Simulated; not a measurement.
## Sc(0001) / 5.5 Å vacuum / Hf(0001): current against voltage

The cell holds 21 atoms: 10 Sc and 11 Hf. Its edges and angles: a = 3.309 Å, b = 3.309 Å, c = 66.810 Å, α = 90.0°, β = 90.0°, γ = 120.0°. It derives from Sc and Hf. Regions: left lead, 10 atoms (10 Sc); right lead, 11 atoms (11 Hf). Vacuum lies along c.

```yaml
method: plane-wave DFT, PBE, PAW files; density and current solved under bias between two reservoirs (Landauer), atoms on ideal sites; PAW set soft_1 (and 1 further level or step)
program: unnamed code
settings_of_one_run: cutoff 420 eV, 7×7×1 k-mesh, Fermi-Dirac occupations, smearing width 0.1 eV, left face Sc(0001), right face Hf(0001), gap 5.5 A, plane to plane, PAW set soft 1
cost: 2 runs, 4.7 min in all on 8 threads of AMD EPYC 9B45 (Zen 5), shared host (the runs of this entry)
notes: The program’s warnings: xc potential rough in thin density. Spin-orbit coupling is left out, which matters for Hf.
conductance_at_0_v: 1.3e13 S/m²
current_density_at_minus_1_v: -9.95e13 A/m²
current_density_at_minus_0p5_v: -1.93e13 A/m²
current_density_at_0p5_v: 1.05e13 A/m²
current_density_at_1_v: 4.48e13 A/m²
voltage_drop_at_1_v: 0.926 V
```

The junction passes 4.5e13 A/m² at 1 V and has a conductance of 1.3e13 S/m² at 0 V. With 0.016 G0 per surface cell the junction is in the tunnelling regime.

[Logs are printed without paths, hosts, clocks, repeated set-up lines and the standing remarks that a program may print on its own settings, such as how far it seeks lower states.]

[Hosts, paths, dates, database ids (printed as entryN), source tags and the programs' standing remarks are cut or masked in the printed files.]
